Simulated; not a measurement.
## BiAs (buckled honeycomb monolayer): band edges against the vacuum level

How far do hybrids and GW move each band edge of BiAs (buckled honeycomb monolayer) on an absolute scale?

Method: density functionals and G0W0, plane waves, PAW, Coulomb interaction cut off across the vacuum.

## (1) Starting point

The cell holds 2 atoms: 1 As and 1 Bi. Cell: a = 3.930 Å, b = 3.930 Å, c = 26.300 Å, α = 90.0°, β = 90.0°, γ = 120.0°. Vacuum lies along c.

The structure was relaxed with PBEsol. The runs that relaxed it are not among those shown. Spin-orbit coupling is left out unless a step names it. The Coulomb interaction is cut off across the vacuum.

## (2) PBEsol, 6×6×1 mesh

The cheap functional maps the bands first; the places of the edges decide which points the dearer methods must see.

This step: DFT, PBEsol, plane waves, PAW; PAW set soft_1.

input.yaml

```yaml
crystal:
  lattice:
    - [3.9304314177, 0.0, 0.0]
    - [-1.9652157088, 3.4038534556, 0.0]
    - [0.0, 0.0, 26.3]
  atoms:
    - { symbol: As, position: [0.3333333333, 0.6666666667, 0.4706278333] }
    - { symbol: Bi, position: [0.6666666667, 0.3333333333, 0.5293721667] }
  periodic: [true, true, false]
kpoints:
  mp_grid: { grid: [6, 6, 1] }
  band_path:
    path:
      - [0, 0, 0]
      - [0.5, 0, 0]
      - [0.3333333333333, 0.3333333333333, 0]
      - [0, 0, 0]
    npoints: 10
hamiltonian:
  xc: pbesol
  pseudopotentials: { kind: paw, paw: { folder: soft_1 }, xc_functional: pbe }
scf:
  occupations: { method: fermi_dirac, width: 0.02 }
  n_extra_bands: 4
output:
  eigenvalues: true
  forces: true
  stress: true
  write_density: true
  write_potential: true
  elf: true
  volumetric_format: npy
```

Run with:

```bash
> dft run input.yaml --threads 4 --pin off --max-ram 17510MiB --backend cpu --events-out ev --progress --plain --runs-dir out
```

Numbers of over 12 decimals in the logs are rounded to 6 here.

The log of the run:

```text
scf.n_extra_bands = 4 over 15 filled bands (N_el = 30.0): the run solves 19 bands
Engine: dft, x86_64-unknown-linux-gnu
Pseudopotentials: kind: paw
Pseudopotential: As, paw, valence charge 15, recommended cutoff 420 eV (normal), soft_1/As.paw
Pseudopotential: Bi, paw, valence charge 15, recommended cutoff 420 eV (normal), soft_1/Bi.paw
Functional definition: PBEsol
  exchange = pbesol_x
  correlation = pbesol_c
Crystal: 2 atoms, lattice volume = 351.858 Å³
Basis set: ecut = 420 eV, 6951 PW (Γ), exchange–correlation on 54×54×360 points (8 copies of the dense FFT grid, shifted against one another)
Bands: 19, of which v1, the nominal top of the filled ones, is band 15 counted from 1 (14 counted from 0)
Symmetry: 6 space group operations
Space group: P3m1 (ITA 156), of the structure as read, at distance tolerance 7.1e-5 Å
k-points: 7 of 36 (time reversal used)
Non-local potential: As, projectors of the file, l = 0: 2, l = 1: 2, l = 2: 3, l = 3: 1
Non-local potential: Bi, projectors of the file, l = 0: 2, l = 1: 2, l = 2: 2, l = 3: 1
PAW form: soft (Blöchl's): semilocal exchange-correlation on the pseudo side does not see the compensation charge
PAW frozen core: As, regenerated for the run's functional, and the local potential with it (the file was generated under x = pbe(κ = 0.804, μ = 0.219515), c = pbe(β = 0.066725))
PAW frozen core: Bi, regenerated for the run's functional, and the local potential with it (the file was generated under x = pbe(κ = 0.804, μ = 0.219515), c = pbe(β = 0.066725))
PAW one-centre angular grid: As, 590 points (default); XC on 64 Gauss nodes
PAW one-centre angular grid: Bi, 590 points (default); XC on 64 Gauss nodes
Initial density: superposition of atomic densities (neutral atoms: chi_scale 0, normalization atom)
Initial wavefunctions: pseudopotential atomic-orbital guess
Functional: x = pbesol(κ = 0.804, μ = 0.123457), c = pbesol(β = 0.046)
SCF iter   1: F=—  HF=-17057.313429 eV  |F-HF|=—  |Δ(HF+E_count)|=         —  Δρ=1.10e-2  dr2=1.63e0  ethr=3.10e-3  ⟨swp⟩=13.6  Hψ=1126  notcnv=0
preconditioner: auto → none  [insulator: Δε(μ)=1.420 eV  Ē_g=9.041 eV  σ=0.020 eV  W_gap=1.00  n_scr=14 (ndim 8)  ℏωp=6.3 eV  f_vac=0.769  D(μ)=0.00/eV (n_scr^D=0)  ε∞_Penn≈1.5]
SCF iter   2: F=—  HF=-17058.738603 eV  |F-HF|=—  |Δ(HF+E_count)|=    1.43e0  Δρ=1.88e-2  dr2=1.63e1  ethr=3.10e-3  ⟨swp⟩=5.4  Hψ=388  notcnv=0  recentre
SCF iter   3: F=—  HF=-17057.143208 eV  |F-HF|=—  |Δ(HF+E_count)|=    1.60e0  Δρ=6.87e-3  dr2=4.49e-1  ethr=3.10e-3  ⟨swp⟩=4.6  Hψ=458  notcnv=0
SCF iter   4: F=—  HF=-17057.082773 eV  |F-HF|=—  |Δ(HF+E_count)|=   6.04e-2  Δρ=3.31e-3  dr2=3.16e-2  ethr=1.50e-3  ⟨swp⟩=3.0  Hψ=211  notcnv=0
SCF iter   5: F=—  HF=-17057.076843 eV  |F-HF|=—  |Δ(HF+E_count)|=   5.93e-3  Δρ=3.90e-4  dr2=2.29e-3  ethr=1.05e-4  ⟨swp⟩=4.4  Hψ=272  notcnv=0
SCF iter   6: F=—  HF=-17057.076432 eV  |F-HF|=—  |Δ(HF+E_count)|=   4.11e-4  Δρ=2.30e-4  dr2=8.05e-5  ethr=7.64e-6  ⟨swp⟩=3.1  Hψ=263  notcnv=0
SCF iter   7: F=—  HF=-17057.076459 eV  |F-HF|=—  |Δ(HF+E_count)|=   2.68e-5  Δρ=8.31e-5  dr2=1.13e-5  ethr=2.68e-7  ⟨swp⟩=2.7  Hψ=272  notcnv=0
SCF iter   8: F=—  HF=-17057.076463 eV  |F-HF|=—  |Δ(HF+E_count)|=   4.13e-6  Δρ=1.32e-5  dr2=6.93e-7  ethr=3.76e-8  ⟨swp⟩=2.9  Hψ=241  notcnv=0
SCF iter   9: F=—  HF=-17057.076463 eV  |F-HF|=—  |Δ(HF+E_count)|=   3.33e-8  Δρ=3.77e-6  dr2=1.02e-7  ethr=3.33e-10  ⟨swp⟩=18.9  Hψ=1308  notcnv=0
SCF iter  10: F=-17057.076463 eV  HF=-17057.076463 eV  |F-HF|=2.44e-10  |Δ(HF+E_count)|=   6.74e-9  Δρ=5.51e-7  dr2=1.54e-9  ethr=3.33e-10  ⟨swp⟩=11.6  Hψ=903  notcnv=0
SCF 1 converged in 10 iterations: F = -17057.076463 eV  dr2 = 1.54e-9
[...]
NSCF: frozen V_eff on 31 k-points
SCF converged after 10 iterations
Free energy (F): -17057.076463 eV
Harris-Foulkes:  -17057.076463 eV  (|F-HF|=2.44e-10)
Internal energy: -17057.076463 eV  (E = F + TS)
E sigma→0 (E₀):  -17057.076463 eV
Fermi energy:    -4.203141 eV
--- Per-component energies (eV) ---
  E_band       = -768.431548
  E_kinetic    = 350.995886
  E_local      = -37045.641732  (includes V_loc(G=0)·N_el)
  E_nonlocal   = 18.478308
  E_hartree    = 18259.933583
  E_xc         = -218.948672
  E_vxc        = -202.698647  (∫ρ·V_xc dr)
  E_paw        = -12480.953305  (= ΣΔE_a)
  E_vpaw       = -409.434793  (= ΣTr[D̂ρ^β])
  E_aug_tail   = 0.000205  (compensation charges beyond the density's cutoff)
  E_ewald      = 14058.003040
  E_core_change = 1.056224  (= ΣΔE_core)
  E_smearing   = -0.000000  (= −TS)
  E_closure    = -0.000000  (closes the sum)
  Σ components = -17057.076463   (vs F -17057.076463, Δ=0.00e0)
--- Forces (eV/Å), atoms counted from 1 ---
  atom   1  As    -0.00000000     0.00000000    -0.00426026
  atom   2  Bi     0.00000000     0.00000000     0.00426252
  max |Σ_I F_I| component: 2.26e-6 eV/Å
--- 2D stress c σ (N/m, compression-positive) ---
        0.009783      -0.000000       0.000000
       -0.000000       0.009783       0.000000
        0.000000       0.000000       0.000000
  P = ½ c Tr σ = 0.0098 N/m
--- Band table (eV; the first three rows and the last of 7) ---
  k-point 0: bands = [... 11 lower, -12.5389, -5.4841, -4.7689, -4.7689, -3.6510, -1.4671, -1.4671, -0.7593]
  k-point 1: bands = [... 11 lower, -12.5989, -6.7059, -5.3841, -5.3180, -3.0379, -1.5828 (-1.5828°), -1.0388, -0.3206]
  k-point 2: bands = [... 11 lower, -13.1745, -8.0513, -6.0885, -5.7855, -3.5323, -1.5205, -0.7854, 0.4917]
  k-point 6: bands = [... 11 lower, -14.5921, -8.5582, -6.8718, -6.7284, -3.1695, -1.3249, -0.7135, 2.2115]
  ° read free of the cell's end (the report's vacuum.weakly_bound_levels)
```

Wall time 2.1 s (4 threads of Intel Xeon 6975P-C (Granite Rapids), shared host); peak memory 0.63 GiB; 7.3 s of CPU time.

Numbers from this step:

- filled bands: 15
- gap: 1.118 eV
- valence top at: Γ
- conduction bottom at: Γ
- least direct gap: 1.118 eV
- cell height: 26.3 Å
- thickness between outer atoms: 1.545 Å
- ionisation potential (top face): 4.297 eV
- electron affinity (top face): 3.179 eV

The gap is direct, at Γ.

The planar mean of the electrostatic potential energy by height above the sheet's middle:

| height above the sheet's middle (Å) | planar mean of the electrostatic potential energy (eV) |
| --- | --- |
| -7.74 | 0.471 |
| -7.31 | 0.471 |
| -6.87 | 0.471 |
| -6.43 | 0.471 |
| -6.14 | 0.471 |
| -5.70 | 0.471 |
| -5.26 | 0.471 |
| -4.82 | 0.471 |
| -4.38 | 0.469 |
| -3.94 | 0.466 |
| -3.51 | 0.453 |
| -3.07 | 0.412 |
| -2.78 | 0.339 |
| -2.34 | 0.0234 |
| -1.90 | -1.03 |
| -1.46 | -4.46 |
| -1.02 | -5.28 |
| -0.58 | -6.10 |
| -0.15 | -9.57 |
| 0.15 | -11.8 |
| 0.58 | -15.0 |
| 1.02 | -14.3 |
| 1.46 | -8.71 |
| 1.90 | -3.13 |
| 2.34 | -1.34 |
| 2.78 | -0.761 |
| 3.07 | -0.611 |
| 3.51 | -0.519 |
| 3.94 | -0.488 |
| 4.38 | -0.477 |
| 4.82 | -0.473 |
| 5.26 | -0.472 |
| 5.70 | -0.471 |
| 6.14 | -0.471 |
| 6.43 | -0.471 |
| 6.87 | -0.471 |
| 7.31 | -0.471 |
| 7.74 | -0.471 |

## (3) r2SCAN, 6×6×1 mesh

The meta-GGA depends on the orbitals through the kinetic-energy density, which usually opens the gap somewhat.

This step: DFT, r2SCAN, plane waves, PAW; PAW set soft_1.

input.yaml, the sections that differ from step 2:

```yaml
kpoints:
  mp_grid: { grid: [6, 6, 1] }
  band_path:
    path: [[0.0, 0.0, 0.0], [0.5, 0.0, 0.0], [0.3333333333, 0.3333333333, 0.0]]
    npoints: 1
hamiltonian:
  xc: r2scan
  pseudopotentials: { kind: paw, paw: { folder: soft_1 } }
scf:
  occupations: { method: fixed }
  n_extra_bands: 4
# crystal, output: as in step 2
```

The log of the run:

```text
[...]
Crystal: 2 atoms, lattice volume = 351.858 Å³
Basis set: ecut = 500 eV, 8945 PW (Γ), exchange–correlation on 120×120×768 points (64 copies of the dense FFT grid, shifted against one another)
Bands: 19, of which v1, the nominal top of the filled ones, is band 15 counted from 1 (14 counted from 0)
Symmetry: 6 space group operations
[...]
k-points: 7 of 36 (time reversal used)
[...]
SCF iter   1: F=—  HF=-17277.853901 eV  |F-HF|=—  |Δ(HF+E_count)|=         —  Δρ=1.15e-2  dr2=1.92e0  dr2_τ=1.18e-2  ethr=3.10e-3  ⟨swp⟩=6.6  Hψ=740  notcnv=0  defer=10
[...]
SCF iter   9: F=-17277.685552 eV  HF=-17277.685552 eV  |F-HF|=1.19e-9  |Δ(HF+E_count)|=   6.10e-8  Δρ=1.20e-6  dr2=5.00e-9  dr2_τ=9.35e-11  ethr=3.33e-10  ⟨swp⟩=24.3  Hψ=1638  notcnv=0
SCF 1 converged in 9 iterations: F = -17277.685552 eV  dr2 = 5.00e-9
[...]
NSCF: frozen V_eff on 3 k-points
[...]
Internal energy: -17277.685552 eV  (E = F + TS)
E sigma→0 (E₀):  -17277.685552 eV
Fermi energy:    -4.946471 eV
[...]
--- Forces (eV/Å), atoms counted from 1 ---
  atom   1  As    -0.00000000     0.00000000     0.03138181
  atom   2  Bi     0.00000000     0.00000000    -0.03134488
  max |Σ_I F_I| component: 3.69e-5 eV/Å
--- 2D stress c σ (N/m, compression-positive) ---
        0.475189      -0.000000       0.000000
       -0.000000       0.475189       0.000000
        0.000000       0.000000       0.000000
  P = ½ c Tr σ = 0.4752 N/m
--- Band table (eV; the first three rows and the last of 7) ---
  k-point 0: bands = [... 11 lower, -12.8826, -5.6485, -4.9465, -4.9465, -3.4290, -1.3975, -1.3975, -0.5667]
  k-point 1: bands = [... 11 lower, -12.9419, -6.8857, -5.5594, -5.5115, -2.8946, -1.3783 (-1.3783°), -0.9532, -0.1364]
  k-point 2: bands = [... 11 lower, -13.5511, -8.2905, -6.3115, -5.9601, -3.4037, -1.3114, -0.6735, 0.7372]
  k-point 6: bands = [... 11 lower, -15.1032, -8.7946, -7.0810, -6.9553, -3.0547, -1.1356, -0.5383, 2.5931]
  ° read free of the cell's end (the report's vacuum.weakly_bound_levels)
[key lines of the parts left out:]
SCF converged after 9 iterations
Free energy (F): -17277.685552 eV
```

Run time: 3.5 s. Hardware: 4 threads; peak memory 1.2 GiB.

Numbers from this step:

| Property | Result |
| --- | --- |
| gap | 1.517 eV |
| valence top at | Γ |
| conduction bottom at | Γ |
| least direct gap | 1.517 eV |
| cell height | 26.30 Å |
| thickness between outer atoms | 1.545 Å |
| ionisation potential (top face) | 4.404 eV |
| electron affinity (top face) | 2.886 eV |

The gap stands +0.40 eV against PBEsol.

## (4) HSE06, 3×3×1 mesh

HSE06 mixes in a quarter of exact exchange at short range. Exchange couples all pairs of k points, which makes a full band path dear, so levels are read on the mesh and at chosen points.

This step: DFT, HSE06, plane waves, PAW; PAW set soft_1.

Changes to input.yaml since step 3:

```diff
@@ -10,3 +10,3 @@
 kpoints:
-  mp_grid: { grid: [6, 6, 1] }
+  mp_grid: { grid: [3, 3, 1] }
   band_path:
@@ -15,3 +15,3 @@
 hamiltonian:
-  xc: r2scan
+  xc: hse06
   pseudopotentials: { kind: paw, paw: { folder: soft_1 } }
@@ -20,6 +20,5 @@
   n_extra_bands: 4
+  convergence: { dr2_threshold: 1.0e-10 }
 output:
   eigenvalues: true
-  forces: true
-  stress: true
   write_density: true
```

The log of the run:

```text
[...]
davidson cushion auto → on  (no smearing: the cushion is to keep the highest requested band from converging to the state above it; pin scf.eigensolver.cushion to override)
Crystal: 2 atoms, lattice volume = 351.858 Å³
Basis set: ecut = 420 eV, 6951 PW (Γ)
Bands: 19, of which v1, the nominal top of the filled ones, is band 15 counted from 1 (14 counted from 0)
Symmetry: 6 space group operations
[...]
k-points: 3 of 9 (time reversal used)
[...]
Internal energy: -17259.492610 eV  (E = F + TS)
E sigma→0 (E₀):  -17259.492610 eV
Fermi energy:    -4.915990 eV
[...]
--- Band table (eV) ---
  k-point 0: bands = [... 11 lower, -13.2280, -5.6093, -4.9160, -4.9160, -3.0706, -0.8880, -0.8880, -0.7289]
  k-point 1: bands = [... 11 lower, -13.9201, -8.4341, -6.3455, -5.9612, -3.0613, -0.9554, -0.1519, 0.5921]
  k-point 2: bands = [... 11 lower, -15.6065, -8.9603, -7.1806, -7.0094, -2.6972, -0.7422, -0.1058, 2.5283]
  the weakly bound empty levels are not read free of the cell's end (exact_exchange)
[key lines of the parts left out:]
Free energy (F): -17259.492610 eV
```

Wall time 12 s (4 threads); peak memory 1 GiB; 40 s of CPU time.

This step gave:

```
gap                             : 1.845 eV
valence top at                  : Γ
conduction bottom at            : Γ
least direct gap                : 1.845 eV
ionisation potential (top face) : 4.400 eV
electron affinity (top face)    : 2.554 eV
```

The gap stands +0.73 eV against PBEsol.

## (5) PBE0, 3×3×1 mesh

PBE0 keeps its quarter of exact exchange at all distances, which suits crystals with ε∞ near 4 best.

This step: DFT, PBE0, plane waves, PAW; PAW set soft_1.

input.yaml, the sections that differ from step 4:

```yaml
hamiltonian:
  xc: pbe0
  pseudopotentials: { kind: paw, paw: { folder: soft_1 } }
scf:
  occupations: { method: fixed }
  n_extra_bands: 4
output:
  eigenvalues: true
# crystal, kpoints: as in step 4
```

The log of the run:

```text
[...]
Crystal: 2 atoms, lattice volume = 351.858 Å³
Basis set: ecut = 420 eV, 6951 PW (Γ)
Bands: 19, of which v1, the nominal top of the filled ones, is band 15 counted from 1 (14 counted from 0)
Symmetry: 6 space group operations
[...]
k-points: 3 of 9 (time reversal used)
[...]
Internal energy: -17256.359076 eV  (E = F + TS)
E sigma→0 (E₀):  -17256.359076 eV
Fermi energy:    -5.271072 eV
[...]
--- Band table (eV) ---
  k-point 0: bands = [... 11 lower, -13.6451, -5.9482, -5.2711, -5.2711, -2.7284, -0.5457, -0.5281, -0.5281]
  k-point 1: bands = [... 11 lower, -14.3341, -8.8237, -6.7136, -6.3196, -2.7218, -0.5989, 0.2159, 0.8130]
  k-point 2: bands = [... 11 lower, -16.0353, -9.3508, -7.5582, -7.3820, -2.3576, -0.3785, 0.2634, 2.8559]
  the weakly bound empty levels are not read free of the cell's end (exact_exchange)
[key lines of the parts left out:]
Free energy (F): -17256.359076 eV
```

Wall time 11 s (4 threads); peak memory 1 GiB; 37 s of CPU time.

This step gave:

- gap: 2.543 eV
- valence top at: Γ
- conduction bottom at: Γ
- least direct gap: 2.543 eV
- ionisation potential (top face): 4.753 eV
- electron affinity (top face): 2.211 eV

The gap stands +1.42 eV against PBEsol.

## (6) G0W0@PBEsol, 127 bands, 6×6×1 mesh

G0W0 replaces the xc potential by the self-energy, built once from these orbitals. Only a window of levels is corrected, while the sums run over the empty bands that the input names. This step takes PAW set soft_1 files.

This step: G0W0 on PBEsol, plane waves, PAW; PAW set soft_1.

input.yaml

```yaml
crystal:
  lattice:
    - [3.9304314177, 0.0, 0.0]
    - [-1.9652157088, 3.4038534556, 0.0]
    - [0.0, 0.0, 26.3]
  atoms:
    - { symbol: As, position: [0.3333333333, 0.6666666667, 0.4706278333] }
    - { symbol: Bi, position: [0.6666666667, 0.3333333333, 0.5293721667] }
  periodic: [true, true, false]
kpoints:
  mp_grid: { grid: [6, 6, 1] }
hamiltonian:
  xc: pbesol
  pseudopotentials: { kind: paw, paw: { folder: soft_1 }, xc_functional: pbe }
scf:
  occupations: { method: fixed }
gw:
  n_empty_bands: 112
  ecut_chi: 27.0
  qp_bands: [v2, c2]
  qp_kpoints: band_edges
  screening: { model: contour_deformation }
```

The log of the run:

```text
[...]
Crystal: 2 atoms, lattice volume = 351.858 Å³
Basis set: ecut = 420 eV, 6951 PW (Γ)
Bands: 19, of which v1, the nominal top of the filled ones, is band 15 counted from 1 (14 counted from 0)
Symmetry: 6 space group operations
[...]
k-points: 7 of 36 (time reversal used)
[...]
1    17     -1.5826    -8.1423    -3.1454   -11.9820  0.7023    -0.8359    -0.8882  root
[...]
6    14     -6.8717   -14.9848     2.2177   -12.7530  0.6403    -6.8858    -6.8858  root
     6    15     -6.7282   -14.9004     2.0491   -12.8121  0.6625    -6.7676    -6.7674  root
     6    16     -3.1694    -7.4370    -2.8622   -10.8483  0.7017    -2.5932    -2.6203  root
     6    17     -1.3247    -7.3814    -3.5227   -11.5135  0.6622    -0.6885    -0.7153  root
[key lines of the parts left out:]
SCF converged after 10 iterations
Free energy (F): -17057.076472 eV
Fermi energy:    -4.768718 eV
```

Elapsed: 11 s, on 4 threads; peak memory 1.2 GiB.

This step gave:

* bands summed: 127
* plane waves in the screening matrix: 125
* G0W0 gap on the mesh: 1.569 eV
* k of the valence top: 0, 0, 0
* k of the conduction bottom: 0, 0.3333, 0
* starting gap on the mesh: 1.118 eV
* least direct G0W0 gap on the computed points: 1.604 eV

The gap on the mesh goes from 1.12 eV to 1.57 eV, a correction of +0.45 eV, though a band edge has moved to another state.

(Part 1 of 2 ends here.)

[Paths, hosts, dates, memory and timing lines, banners, echoed tables and standing remarks are left out of the program output.]

[Logs are printed without paths, hosts, clocks, repeated set-up lines and the standing remarks that a program may print on its own settings, such as how far it seeks lower states.]

[Runs of the session that timed out or met a known fault of the program may be left out.]

[Cells called generated may have been cut or substituted from an entry of the Crystallography Open Database or the Materials Project.]

[Hosts, paths, dates, database ids (printed as entryN), source tags and the programs' standing remarks are cut or masked in the printed files.]
